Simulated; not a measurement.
# The 1T-GeS2 monolayer between two gates

Wanted: Fermi level and gate voltage of the 1T-GeS2 monolayer as it is charged.

Main program and level: unnamed code; plane-wave DFT, LDA, built-in PAW.

## 1. The starting structure

The cell holds 3 atoms: 2 S and 1 Ge. Its edges and angles: a = 3.450 Å, b = 3.450 Å, c = 34.589 Å, α = 90.0°, β = 90.0°, γ = 120.0°. Vacuum lies along c.

## 2. Relaxing the slab

The starting cell is a guess, so the in-plane lattice and the atoms are relaxed first, with the slab cut off from its images along the normal.

input.yaml

```yaml
crystal:
  lattice:
    - [3.45, 0.0, 0.0]
    - [-1.725, 2.9877876431, 0.0]
    - [0.0, 0.0, 34.5888543835]
  atoms:
    - { symbol: S, position: [0.6666666667, 0.3333333333, 0.4741411733] }
    - { symbol: Ge, position: [0.0, 0.0, 0.5] }
    - { symbol: S, position: [0.3333333333, 0.6666666667, 0.5258588267] }
  periodic: [true, true, false]
kpoints:
  mp_grid: { grid: [12, 12, 1] }
hamiltonian:
  xc: lda
scf:
  occupations: { method: fermi_dirac, width: 0.05 }
  convergence: { dr2_threshold: 1.0e-09 }
relax:
  f_tol: 0.004
  max_steps: 90
  cell: {}
output:
  write_potential: true
  write_density: true
  volumetric_format: npy
```

The run is started by

```
$ dft run input.yaml --threads 4 --pin off --max-ram 6144MiB --backend cpu --events-out ev --progress --plain --runs-dir out
```

Numbers of over 12 decimals in the logs are rounded to 6 here.

The program printed:

```text
Warning: relax.cell: scf.convergence.dr2_threshold = 1e-9 eV is looser than the 2.15862920333e-10 eV advised for a relaxation that steers and ends on the stress (1e-10 eV for each atom of the cell: 3, times the square of relax.cell.stress_2d_tol = 0.05 N/m over 11.8 Å (the atoms' height at the walk's start and 5 Å past either face), 4.241e-2 GPa, over a crystal's default 0.05). What an SCF threshold leaves in a stress goes as its square root, and in the free energy as the threshold itself, and one threshold admits the most on a small cell: [figures from the program's tests cut] Set scf.convergence.dr2_threshold to 2.15862920333e-10 eV or tighter. [rest of the remark cut]
Engine: dft, x86_64-unknown-linux-gnu
Pseudopotentials: kind: paw
Pseudopotential: S, paw, valence charge 6, recommended cutoff 420 eV (normal), S.paw
Pseudopotential: Ge, paw, valence charge 14, recommended cutoff 420 eV (normal), Ge.paw
Functional definition: SPW92
  exchange = slater_x
  correlation = pw_c
Crystal: 3 atoms, lattice volume = 356.537 Å³
Basis set: ecut = 420 eV, 6907 PW (Γ)
Bands: 17, of which v1, the nominal top of the filled ones, is band 13 counted from 1 (12 counted from 0)
Symmetry: 12 space group operations
Space group: P-3m1 (ITA 164), of the structure as read, at distance tolerance 7.1e-5 Å
k-points: 19 of 144
Non-local potential: S, projectors of the file, l = 0: 2, l = 1: 2, l = 2: 2
Non-local potential: Ge, projectors of the file, l = 0: 2, l = 1: 2, l = 2: 3, l = 3: 1
PAW form: soft (Blöchl's): semilocal exchange-correlation on the pseudo side does not see the compensation charge
PAW frozen core: S, regenerated for the run's functional, and the local potential with it (the file was generated under x = pbe(κ = 0.804, μ = 0.219515), c = pbe(β = 0.066725))
PAW frozen core: Ge, regenerated for the run's functional, and the local potential with it (the file was generated under x = pbe(κ = 0.804, μ = 0.219515), c = pbe(β = 0.066725))
PAW one-centre angular grid: S, 110 points (default); XC on 64 Gauss nodes
PAW one-centre angular grid: Ge, 590 points (default); XC on 64 Gauss nodes
Initial density: superposition of atomic densities (neutral atoms: chi_scale 0, normalization atom), corrected by the library's trained network
Initial wavefunctions: pseudopotential atomic-orbital guess
Functional: x = slater, c = lda
SCF iter   1: F=—  HF=-5952.655961 eV  |F-HF|=—  |Δ(HF+E_count)|=         —  Δρ=3.24e-3  dr2=3.41e-2  ethr=1.77e-3  ⟨swp⟩=13.5  Hψ=3102  notcnv=0
preconditioner: auto → Resta (q_TF=auto, 1.763 Å⁻¹)  ε∞=1.5  [insulator: Δε(μ)=0.967 eV  Ē_g=11.435 eV  σ=0.050 eV  W_gap=1.00  n_scr=18 (ndim 8)  ℏωp=7.9 eV  f_vac=0.828  D(μ)=0.00/eV (n_scr^D=0)  ε∞_Penn≈1.5  vacuum switching on, ρ_ref=9.5e-3 e/Å³]
SCF iter   2: F=—  HF=-5952.647068 eV  |F-HF|=—  |Δ(HF+E_count)|=   8.89e-3  Δρ=1.20e-3  dr2=3.10e-3  ethr=1.31e-4  ⟨swp⟩=3.9  Hψ=879  notcnv=0
SCF iter   3: F=—  HF=-5952.646852 eV  |F-HF|=—  |Δ(HF+E_count)|=   2.16e-4  Δρ=4.70e-4  dr2=5.15e-4  ethr=1.19e-5  ⟨swp⟩=2.7  Hψ=695  notcnv=0
SCF iter   4: F=—  HF=-5952.647016 eV  |F-HF|=—  |Δ(HF+E_count)|=   1.64e-4  Δρ=9.26e-5  dr2=2.45e-5  ethr=1.98e-6  ⟨swp⟩=3.9  Hψ=792  notcnv=0
SCF iter   5: F=—  HF=-5952.647031 eV  |F-HF|=—  |Δ(HF+E_count)|=   1.51e-5  Δρ=1.94e-5  dr2=1.05e-6  ethr=9.43e-8  ⟨swp⟩=3.3  Hψ=708  notcnv=0
SCF iter   6: F=—  HF=-5952.647011 eV  |F-HF|=—  |Δ(HF+E_count)|=   1.95e-5  Δρ=4.89e-6  dr2=1.10e-7  ethr=4.05e-9  ⟨swp⟩=3.5  Hψ=793  notcnv=0
SCF iter   7: F=—  HF=-5952.647011 eV  |F-HF|=—  |Δ(HF+E_count)|=   4.37e-8  Δρ=9.66e-7  dr2=3.04e-9  ethr=4.21e-10  ⟨swp⟩=2.9  Hψ=669  notcnv=0
SCF iter   8: F=-5952.647011 eV  HF=-5952.647011 eV  |F-HF|=1.56e-10  |Δ(HF+E_count)|=   1.13e-8  Δρ=1.87e-7  dr2=1.13e-10  ethr=3.85e-12  ⟨swp⟩=13.3  Hψ=2806  notcnv=0
SCF 1 converged in 8 iterations: F = -5952.647011 eV  dr2 = 1.13e-10
  greatest PAW one-centre occupation: 0.999 electrons in one spin orbital (limit 2), on the Ge atom at site 1 (counted from 0), in its partial waves of l = 2
relax step   1: F+E_penalty+E_count = -5952.64701140 eV  Δ(F+E_penalty+E_count) = +0.000e0 eV  max|allowed force component| = 5.638e0 eV/Å  Δτ_max = 0.0000 Å  P = +20.618 N/m  Ω = 356.537 Å³  fix = [c, alpha, beta]  reactions: c +0.000 N/m  (8 SCF iters, accepted)
Crystal: 3 atoms, lattice volume = 362.635 Å³
Basis set: ecut = 420 eV, 7057 PW (Γ)
Initial density: handed on by an earlier stage of this run
Initial wavefunctions: those handed on with the density
iter 1 solved again at ethr=7.34e-4 eV; its pass at ethr=3.10e-3 eV (dr2=1.91e-1 eV) is discarded
SCF iter   1: F=—  HF=-5954.558161 eV  |F-HF|=—  |Δ(HF+E_count)|=         —  Δρ=5.81e-3  dr2=1.87e-1  ethr=7.34e-4  ⟨swp⟩=2.0  Hψ=2941  notcnv=0
preconditioner: auto → Resta (q_TF=auto, 1.758 Å⁻¹)  ε∞=1.5  [insulator: Δε(μ)=1.082 eV  Ē_g=10.817 eV  σ=0.050 eV  W_gap=1.00  n_scr=18 (ndim 8)  ℏωp=7.8 eV  f_vac=0.818  D(μ)=0.00/eV (n_scr^D=0)  ε∞_Penn≈1.5  vacuum switching on, ρ_ref=8.5e-3 e/Å³]
SCF iter   2: F=—  HF=-5954.511291 eV  |F-HF|=—  |Δ(HF+E_count)|=   4.69e-2  Δρ=2.40e-3  dr2=1.45e-2  ethr=7.20e-4  ⟨swp⟩=3.5  Hψ=647  notcnv=0
SCF iter   3: F=—  HF=-5954.508474 eV  |F-HF|=—  |Δ(HF+E_count)|=   2.82e-3  Δρ=1.34e-3  dr2=2.44e-3  ethr=5.58e-5  ⟨swp⟩=2.8  Hψ=645  notcnv=0
SCF iter   4: F=—  HF=-5954.508230 eV  |F-HF|=—  |Δ(HF+E_count)|=   2.44e-4  Δρ=2.64e-4  dr2=1.26e-4  ethr=9.37e-6  ⟨swp⟩=2.4  Hψ=539  notcnv=0
SCF iter   5: F=—  HF=-5954.508141 eV  |F-HF|=—  |Δ(HF+E_count)|=   8.93e-5  Δρ=6.80e-5  dr2=9.40e-6  ethr=4.86e-7  ⟨swp⟩=3.1  Hψ=688  notcnv=0
SCF iter   6: F=—  HF=-5954.508139 eV  |F-HF|=—  |Δ(HF+E_count)|=   1.58e-6  Δρ=1.10e-5  dr2=3.06e-7  ethr=3.62e-8  ⟨swp⟩=3.1  Hψ=719  notcnv=0
SCF iter   7: F=—  HF=-5954.508118 eV  |F-HF|=—  |Δ(HF+E_count)|=   2.15e-5  Δρ=2.76e-6  dr2=2.40e-8  ethr=1.18e-9  ⟨swp⟩=3.5  Hψ=748  notcnv=0
SCF iter   8: F=-5954.508118 eV  HF=-5954.508118 eV  |F-HF|=3.27e-10  |Δ(HF+E_count)|=   2.58e-8  Δρ=3.81e-7  dr2=5.19e-10  ethr=3.85e-12  ⟨swp⟩=10.9  Hψ=3151  notcnv=0
SCF 2 converged in 8 iterations: F = -5954.508118 eV  dr2 = 5.19e-10
relax step   2: F+E_penalty+E_count = -5954.50811756 eV  Δ(F+E_penalty+E_count) = -1.861e0 eV  max|allowed force component| = 3.167e0 eV/Å  Δτ_max = 0.1956 Å  P = +5.843 N/m  Ω = 362.635 Å³  energy of the carried Pulay correction = -2.481e-4 eV  fix = [c, alpha, beta]  reactions: c +0.000 N/m  (8 SCF iters, accepted)
Crystal: 3 atoms, lattice volume = 357.646 Å³
Basis set: ecut = 420 eV, 6961 PW (Γ)
iter 1 solved again at ethr=3.91e-4 eV; its pass at ethr=3.10e-3 eV (dr2=1.02e-1 eV) is discarded
SCF iter   1: F=—  HF=-5955.339636 eV  |F-HF|=—  |Δ(HF+E_count)|=         —  Δρ=5.18e-3  dr2=9.04e-2  ethr=3.91e-4  ⟨swp⟩=2.1  Hψ=2994  notcnv=0
preconditioner: auto → Resta (q_TF=auto, 1.763 Å⁻¹)  ε∞=1.6  [insulator: Δε(μ)=0.921 eV  Ē_g=10.397 eV  σ=0.050 eV  W_gap=1.00  n_scr=18 (ndim 8)  ℏωp=7.9 eV  f_vac=0.807  D(μ)=0.00/eV (n_scr^D=0)  ε∞_Penn≈1.6  vacuum switching on, ρ_ref=7.8e-3 e/Å³]
SCF iter   2: F=—  HF=-5955.316885 eV  |F-HF|=—  |Δ(HF+E_count)|=   2.28e-2  Δρ=2.32e-3  dr2=1.36e-2  ethr=3.48e-4  ⟨swp⟩=3.3  Hψ=606  notcnv=0
SCF iter   3: F=—  HF=-5955.313820 eV  |F-HF|=—  |Δ(HF+E_count)|=   3.07e-3  Δρ=1.10e-3  dr2=2.72e-3  ethr=5.22e-5  ⟨swp⟩=2.6  Hψ=585  notcnv=0
SCF iter   4: F=—  HF=-5955.313259 eV  |F-HF|=—  |Δ(HF+E_count)|=   5.61e-4  Δρ=1.30e-4  dr2=4.52e-5  ethr=1.04e-5  ⟨swp⟩=2.5  Hψ=506  notcnv=0
SCF iter   5: F=—  HF=-5955.313256 eV  |F-HF|=—  |Δ(HF+E_count)|=   3.78e-6  Δρ=3.16e-5  dr2=2.41e-6  ethr=1.74e-7  ⟨swp⟩=3.4  Hψ=680  notcnv=0
SCF iter   6: F=—  HF=-5955.313235 eV  |F-HF|=—  |Δ(HF+E_count)|=   2.05e-5  Δρ=4.36e-6  dr2=3.84e-8  ethr=9.28e-9  ⟨swp⟩=3.6  Hψ=694  notcnv=0
SCF iter   7: F=—  HF=-5955.313235 eV  |F-HF|=—  |Δ(HF+E_count)|=   3.41e-8  Δρ=2.05e-6  dr2=1.10e-8  ethr=1.48e-10  ⟨swp⟩=3.1  Hψ=713  notcnv=0
SCF iter   8: F=-5955.313235 eV  HF=-5955.313235 eV  |F-HF|=3.31e-10  |Δ(HF+E_count)|=   1.33e-8  Δρ=3.03e-7  dr2=3.51e-10  ethr=3.85e-12  ⟨swp⟩=10.6  Hψ=2998  notcnv=0
SCF 3 converged in 8 iterations: F = -5955.313235 eV  dr2 = 3.51e-10
relax step   3: F+E_penalty+E_count = -5955.31323508 eV  Δ(F+E_penalty+E_count) = -8.051e-1 eV  max|allowed force component| = 9.810e-1 eV/Å  Δτ_max = 0.1946 Å  P = -1.030 N/m  Ω = 357.646 Å³  energy of the carried Pulay correction = -4.542e-5 eV  fix = [c, alpha, beta]  reactions: c -0.000 N/m  (8 SCF iters, accepted)
[...]
relax step   4: F+E_penalty+E_count = -5955.39539581 eV  Δ(F+E_penalty+E_count) = -8.216e-2 eV  max|allowed force component| = 7.004e-1 eV/Å  Δτ_max = 0.1571 Å  P = +0.173 N/m  Ω = 334.324 Å³  energy of the carried Pulay correction = +9.409e-4 eV  fix = [c, alpha, beta]  reactions: c +0.000 N/m  (8 SCF iters, accepted)
[...]
relax step   5: F+E_penalty+E_count = -5955.43480834 eV  Δ(F+E_penalty+E_count) = -3.941e-2 eV  max|allowed force component| = 1.378e-2 eV/Å  Δτ_max = 0.0620 Å  P = -0.490 N/m  Ω = 342.674 Å³  energy of the carried Pulay correction = +5.802e-4 eV  fix = [c, alpha, beta]  reactions: c -0.000 N/m  (8 SCF iters, accepted)
[...]
relax step   6: F+E_penalty+E_count = -5955.43625851 eV  Δ(F+E_penalty+E_count) = -1.450e-3 eV  max|allowed force component| = 3.734e-3 eV/Å  Δτ_max = 0.0043 Å  P = -0.005 N/m  Ω = 339.883 Å³  energy of the carried Pulay correction = +6.998e-4 eV  fix = [c, alpha, beta]  reactions: c -0.000 N/m  (6 SCF iters, accepted)
Initial wavefunctions: pseudopotential atomic-orbital guess (no wavefunctions were taken with the density)
iter 1 solved again at ethr=1.40e-6 eV; its pass at ethr=3.10e-3 eV (dr2=3.64e-4 eV) is discarded
SCF iter   1: F=—  HF=-5955.435840 eV  |F-HF|=—  |Δ(HF+E_count)|=         —  Δρ=1.61e-5  dr2=1.53e-7  ethr=1.40e-6  ⟨swp⟩=4.9  Hψ=4165  notcnv=0
eigensolver tolerance schedule: the retry pair's looser diagonalisation over-reported the residual by 2371.78 of it (diagonalisation noise at an unbounded share of the residual, at the tolerance the schedule requests for it); recorded, not acted on — ethr = c·dr2/N_el stays at c = 1.0e-1
preconditioner: auto → Resta (q_TF=auto, 1.778 Å⁻¹)  ε∞=1.6  [insulator: Δε(μ)=0.583 eV  Ē_g=10.377 eV  σ=0.050 eV  W_gap=0.99  n_scr=18 (ndim 8)  ℏωp=8.1 eV  f_vac=0.804  D(μ)=0.01/eV (n_scr^D=0)  ε∞_Penn≈1.6  vacuum switching on, ρ_ref=7.8e-3 e/Å³]
SCF iter   2: F=—  HF=-5955.435821 eV  |F-HF|=—  |Δ(HF+E_count)|=   1.93e-5  Δρ=9.32e-6  dr2=7.58e-8  ethr=5.90e-10  ⟨swp⟩=4.8  Hψ=1099  notcnv=0
SCF iter   3: F=—  HF=-5955.435821 eV  |F-HF|=—  |Δ(HF+E_count)|=   2.44e-8  Δρ=1.89e-6  dr2=4.17e-9  ethr=2.91e-10  ⟨swp⟩=2.0  Hψ=539  notcnv=0
SCF iter   4: F=—  HF=-5955.435821 eV  |F-HF|=—  |Δ(HF+E_count)|=  2.09e-10  Δρ=4.06e-7  dr2=1.29e-9  ethr=3.85e-12  ⟨swp⟩=16.6  Hψ=3162  notcnv=0
SCF iter   5: F=-5955.435821 eV  HF=-5955.435821 eV  |F-HF|=7.46e-11  |Δ(HF+E_count)|=  4.02e-10  Δρ=8.28e-8  dr2=4.38e-11  ethr=3.85e-12  ⟨swp⟩=9.1  Hψ=2009  notcnv=0
SCF 7 converged in 5 iterations: F = -5955.435821 eV  dr2 = 4.38e-11
relax step   7: F+E_penalty+E_count = -5955.43582053 eV  Δ(F+E_penalty+E_count) = +4.380e-4 eV  max|allowed force component| = 3.964e-3 eV/Å  Δτ_max = 0.0000 Å  P = -0.013 N/m  Ω = 339.883 Å³  fix = [c, alpha, beta]  reactions: c -0.000 N/m  stress off target by 1.26e-2 N/m on what of the cell is left free  SCF on the basis re-selected at this cell (its energy is not comparable with the rows above)  (5 SCF iters)
basis re-selected at this cell: Δ(F+E_penalty+E_count) = +4.380e-4 eV, ΔP = -0.008 N/m vs the last step (what re-selecting the basis moved, of the pressure what is left beyond the Pulay correction that the steps carried, after the strain that the cell walked since its last selection, with what the two solves' SCF thresholds leave and, on support functions, any second-order correction that the steps lacked; it is no m [...]
WARN: The output density's exchange-correlation potential varies sharply where the density is thin. Do not read a vacuum level from v_tot or v_xc, or from such a field of the output density. On a cell that repeats whose density bears no net charge and no dipole along the vacuum's axis use v_es (v_loc + v_h of the components); under efield.dipole_correction with no amplitude use v_es + v_field, which holds any externa [...]
SCF converged after 5 iterations
Free energy (F): -5955.435821 eV
Harris-Foulkes:  -5955.435821 eV  (|F-HF|=7.46e-11)
Internal energy: -5955.435658 eV  (E = F + TS)
E sigma→0 (E₀):  -5955.435739 eV
Entropy (-TS):   -0.000162 eV (-0.054 meV/atom)
Fermi energy:    -6.183363 eV
--- Per-component energies (eV) ---
  E_band       = -503.885191
  E_kinetic    = 327.400759
  E_local      = -48777.053261  (includes V_loc(G=0)·N_el)
  E_nonlocal   = 483.870455
  E_hartree    = 24017.722529
  E_xc         = -267.547621
  E_vxc        = -240.536393  (∫ρ·V_xc dr)
  E_paw        = -3081.926435  (= ΣΔE_a)
  E_vpaw       = -333.011370  (= ΣTr[D̂ρ^β])
  E_aug_tail   = 0.000324  (compensation charges beyond the density's cutoff)
  E_ewald      = 21339.882871
  E_core_change = 2.214721  (= ΣΔE_core)
  E_smearing   = -0.000162  (= −TS)
  E_closure    = 0.000000  (closes the sum)
  Σ components = -5955.435821   (vs F -5955.435821, Δ=0.00e0)
--- Forces (eV/Å), atoms counted from 1 ---
  atom   1  S      0.00000000    -0.00000000    -0.00396408
  atom   2  Ge     0.00000000    -0.00000000     0.00000000
  atom   3  S      0.00000000     0.00000000     0.00396408
  max |Σ_I F_I| component: 8.67e-19 eV/Å
--- 2D stress c σ (N/m, compression-positive) ---
       -0.012645       0.000000      -0.000000
       -0.000000      -0.012645       0.000000
       -0.000000       0.000000      -0.000000
  P = ½ c Tr σ = -0.0126 N/m
--- Band table (eV; the first three rows and the last of 19) ---
  k-point 0: bands = [... 9 lower, -7.0776, -7.0776, -6.6881, -6.6881, -4.0762, -2.4783, -1.6431, -1.6431]
  k-point 1: bands = [... 9 lower, -7.8529, -7.4602, -7.0684, -6.5300, -3.6878, -2.0870, -1.5884, -1.4313]
  k-point 2: bands = [... 9 lower, -8.0577, -8.0253, -7.7496, -6.5042, -3.7565, -1.7873, -0.9212, -0.6912]
  k-point 18: bands = [... 9 lower, -11.1734, -10.8319, -7.6187, -7.6187, -4.4491, -0.5168, -0.5168, 0.7660]
  the weakly bound empty levels are not read free of the cell's end (no_gap_told)
--- Relaxed structure (6 steps of the walk, 6 accepted, 1 SCFs on fresh bases) ---
  F+E_penalty+E_count = -5955.43582053 eV   max|allowed force component| = 3.964e-3 eV/Å   (the final SCF, on the basis selected at the relaxed cell)
  cell:  # Å, volume = 339.8833 Å³
    - [3.368461, 0, 0]
    - [-1.684230, 2.917173, 0]
    - [0, 0, 34.5888543835]
  atoms:
    - { symbol: S, position: [0.666667, 0.333333, 0.459990] }
    - { symbol: Ge, position: [0, 0, 0.5] }
    - { symbol: S, position: [0.333333, 0.666667, 0.540010] }
```

Wall time 12 s (4 threads of Intel Xeon Platinum 8488C (Sapphire Rapids), shared host); peak memory 0.67 GiB; 46 s of CPU time.

Step by step:

```
step  energy less that of the first step (eV)  largest force component (eV/Å)  volume (Å³)
   1                                   0.0000                          5.6382       356.54
   2                                  -1.8611                          3.1675       362.63
   3                                  -2.6662                          0.9810       357.65
   4                                  -2.7484                          0.7004       334.32
   5                                  -2.7878                          0.0138       342.67
   6                                  -2.7892                          0.0037       339.88
  7*                                  -2.7888                          0.0040       339.88
```

Relaxation steps marked * repeat the geometry before them on a plane-wave basis chosen anew for their cell, so energy and pressure can jump there.

Forces are held to the 12 operations that the run works with; a distortion that breaks them can't arise in this run.

```
cell as run  before  after  change
      a (Å)   3.450  3.368  -2.4 %
      b (Å)   3.450  3.368  -2.4 %
```

The atoms that moved most (Å, along periodic axes as changes of fractional coordinates times the final cell, across vacuum about the mean position):

```
atom     dx     dy      dz  length
  S3  0.000  0.000   0.489   0.489
  S1  0.000  0.000  -0.489   0.489
```

The relaxed structure:

```xyz
3
Lattice="3.3685 0.0000 0.0000 -1.6842 2.9172 0.0000 0.0000 0.0000 34.5889" Properties=species:S:1:pos:R:3
S     1.6842    0.9724   15.9105
Ge    0.0000    0.0000   17.2944
S     0.0000    1.9448   18.6783
```

Numbers from this step:

```yaml
energy_at_zero_smearing: -5955.4357 eV
```

The lattice constant a goes from 3.450 to 3.368 Å.

(Part 1 of 4 ends here.)

[Logs are printed without paths, hosts, clocks, repeated set-up lines and the standing remarks that a program may print on its own settings, such as how far it seeks lower states.]

[Hosts, paths, dates, database ids (printed as entryN), source tags and the programs' standing remarks are cut or masked in the printed files.]

[Maps of the electrostatic potential energy from the program leave out the sawtooth potential of an applied field or a dipole correction, so their vacuum need not be flat; planar profiles and work functions include it.]
